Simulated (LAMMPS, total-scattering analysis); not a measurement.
# Bridging oxygens, connectivity and Qⁿ classes in a 75 SiO₂ – 25 NiO glass

## Problem

How far nickel oxide breaks up a silica network bears on the viscosity of nickel-bearing slags and on the stiffness of nickel-coloured glasses. Consider a homogeneous glass of 75 mol % SiO₂ and 25 mol % NiO. It is best regarded as hypothetical, since silica-rich NiO–SiO₂ melts tend to separate into two liquids. A small simulation cell, quenched fast, leaves little room or time for two liquids to form, but it does not guarantee that nickel is evenly spread.

Silicon is the network former, and nickel counts as a modifier. An oxygen bound to two silicons is bridging; one bound to a single silicon is non-bridging. A tetrahedron with n bridging corners belongs to class Qⁿ.

| quantity | symbol | value | unit | origin |
| --- | --- | --- | --- | --- |
| atoms of Si in the cell | N_Si | 164 | – | from the composition of the simulated cell |
| atoms of O in the cell | N_O | 383 | – | from the composition of the simulated cell |
| share of free oxygens | f_0 | 0.30 | % | computed [1] |
| share of oxygens with three formers | f_3 | 0 | % | computed [1] |

[1] Computed: LAMMPS, classical molecular dynamics, Morse and Coulomb pair potential with partial charges (Pedone and co-workers, 2006).

1. From the composition, find how many oxygens bridge two tetrahedra.
2. Find the mean number of bridges a tetrahedron, and the number of mechanical constraints an atom of the network.
3. Find the share of Q⁴ if bridging corners are distributed at random, and if non-bridging oxygens avoid one another.
4. Allow for free oxygens, then decide whether a melt-quench simulation supports the counting and which distribution it favours.

## Counting bonds from both ends

Let every silicon have four oxygen neighbours. With T silicons there are 4T Si–O bonds. If every oxygen holds one or two of them,

N_BO + N_NBO = N_O

2N_BO + N_NBO = 4T

Twice the first line less the second gives the non-bridging oxygens. Here T = N_Si = 164, so

N_NBO = 2N_O − 4T = 2 × 383 − 4 × 164 = 110

N_BO = 383 − 110 = 273

The non-bridging share is

f_NBO = 100 × 110/383 = 28.7 %

## Connectivity and rigidity

Each non-bridging oxygen takes one corner out of the network:

N_NBO/T = 110/164 = 0.671

n̄ = 4 − 0.671 = 3.33 bridges a tetrahedron

For rigidity, an atom with r bonds carries r/2 stretching constraints, because each bond is shared, and 2r − 3 angular ones. That makes 7 for silicon and 2 for a bridging oxygen. A non-bridging oxygen has no angle of its own and carries ½. Over silicon and oxygen together,

n_c = (7 × 164 + 2 × 273 + 110/2)/(164 + 383) = 3.20

The threshold is 3, the number of freedoms of an atom, so the count makes the network rigid by a small margin. That verdict depends on the Si–O–Si angles, which are soft in silica glasses. Dropping this one constraint at each of the 273 bridging oxygens lowers n_c by about 0.5 and takes it below the threshold. The nickel ions, left out here, would bring both freedoms and constraints.

## Two ways to distribute the bridges

If each corner bridges independently, its probability is

p = n̄/4 = 3.33/4 = 0.833

and Q⁴ needs all four corners:

Q⁴(random) = 100 × p⁴ = 100 × 0.833⁴ = 48.1 %

If non-bridging oxygens avoid one another, only Q³ and Q⁴ occur, and the mean fixes their shares:

Q⁴(two-class) = 100 × (n̄ − 3) = 100 × (3.33 − 3) = 33.0 %

This second value is also a lower bound. Tetrahedra outside Q⁴ have at most three bridges, so no distribution with the same mean can contain less Q⁴.

## Free oxygens in the simulated glass

The reference is a classical molecular-dynamics melt-quench with a fitted pair potential. Atoms count as bonded when they lie closer than the first minimum of their pair function.

Oxygens by number of formers bound, simulated glass (computed: LAMMPS, classical molecular dynamics, Morse and Coulomb pair potential with partial charges (Pedone and co-workers, 2006)):

| formers bound | share (%) |
| --- | --- |
| 0 | 0.300 |
| 1 | 28.2 |
| 2 | 71.5 |
| 3 or more | 0 |

The table contains oxygens with no silicon neighbour. With N₀, N₁, N₂ and N₃ oxygens bound to zero, one, two and three silicons, the two balances become

N₀ + N₁ + N₂ + N₃ = N_O

N₁ + 2N₂ + 3N₃ = 4T

and the same subtraction gives

N₁ + 2N₀ − N₃ = 2N_O − 4T

Each free oxygen therefore replaces two non-bridging ones. The corrected non-bridging share is

f₁′ = 28.7 − 2 × 0.30 + 0 = 28.1 %

The simulated classes are these:

Qⁿ classes over all tetrahedra, simulated glass (computed: LAMMPS, classical molecular dynamics, Morse and Coulomb pair potential with partial charges (Pedone and co-workers, 2006)):

| n | share (%) |
| --- | --- |
| 0 | 0.600 |
| 1 | 1.80 |
| 2 | 11.0 |
| 3 | 36.0 |
| 4 | 50.6 |

## What the simulation confirms

| quantity | estimate | reference | unit | estimate less reference |
| --- | --- | --- | --- | --- |
| share of non-bridging oxygens | 28.7 | 28.2 (a) | % | +0.50 |
| the same with free oxygens and triclusters counted | 28.1 | 28.2 (a) | % | −0.10 |
| mean number of bridges | 3.33 | 3.34 (a) | – | −0.010 |
| share of Q4, random model | 48.1 | 50.6 (a) | % | −2.5 |
| share of Q4, two-class model | 33.0 | 50.6 (a) | % | −17.6 |

(a) Full calculation, as in [1].

The simple count puts the non-bridging share 0.50 percentage points too high. The free-oxygen correction removes this, leaving agreement within rounding. In a cell of 383 oxygens, a share of 0.30 % is a single atom. The mean number of bridges also agrees within rounding.

This agreement tests the four-fold coordination of silicon. One surplus Si–O bond would lower the right-hand side of the last balance by one, or about 0.3 percentage points of the oxygens. In the simulated glass every silicon has exactly four oxygen neighbours, so the corrected balance has to close.

The Q⁴ share tests the distribution itself. The random model falls 2.5 percentage points short, which is about four tetrahedra. For a share near one half among 164 independent tetrahedra, the statistical scatter is √(0.5 × 0.5/164), or about 4 points. Fixing the total number of bridges removes the part of the scatter that follows the mean and roughly halves it. An increase of 0.01 in n̄ raises the random estimate by about 0.6 points, so the small difference in the mean accounts for part of the gap. What remains is comparable with the scatter, and the random model agrees with this cell.

The two-class model falls 17.6 points short, far beyond the scatter. It also forbids Q², which makes up 11.0 % of the simulated tetrahedra.

The composition thus gives 273 bridging oxygens out of 383 and 3.33 bridges a tetrahedron, and the simulation bears both out, apart from the one free oxygen. Its Q⁴ share is close to that of randomly distributed bridging corners. This is only a weak test of whether the glass is homogeneous, because modest differences in nickel content from place to place would change the share by less than the scatter. Ni–Ni neighbour counts and the scattering at small wave vectors would test it more directly, but they are left out here. Fast quenching may favour a random distribution by freezing in the disorder of a hot melt. A small, doubly charged ion such as Ni²⁺ may also work against the two-class order, because it gains from having several non-bridging oxygens close together. One glass with one modifier and one quench rate tests neither cause. A slowly cooled glass could be more ordered, with the same mean.

## Range of validity

**Composition.** The simple count gives N_BO = 4T − N_O, which reaches zero at four oxygens a silicon. Beyond that, free oxygens are unavoidable. The two-class expression used here needs n̄ between 3 and 4; below 3, the neighbouring classes are Q² and Q³.

**Temperature.** In a hot melt, two non-bridging oxygens can turn into one bridging and one free oxygen. The balance with N₀ and N₃ then replaces the simple one, as long as silicon remains four-fold on average.

**Pressure.** Strong compression produces five- and six-fold silicon. The term 4T must then give way to the actual number of Si–O bonds.

**Unmixing.** If the melt separates, the bond count still holds for the whole sample, apart from the interfaces, but a single p no longer describes it. Each phase has its own p. Because p⁴ curves upwards, the average over both phases contains more Q⁴ than a uniform random glass with the same mean. Nickel-rich and nickel-poor patches within a single cell would act in the same way. The simulated glass does contain more Q⁴ than the random estimate, but the excess is too close to the scatter to show such patches or to rule them out.

Measured cost of a run of the study that this comes from (LAMMPS, dynamics of 30123 steps in all, Si164Ni55O383, 602 atoms): 69 s on 1 thread of Arm Neoverse V2, shared host.
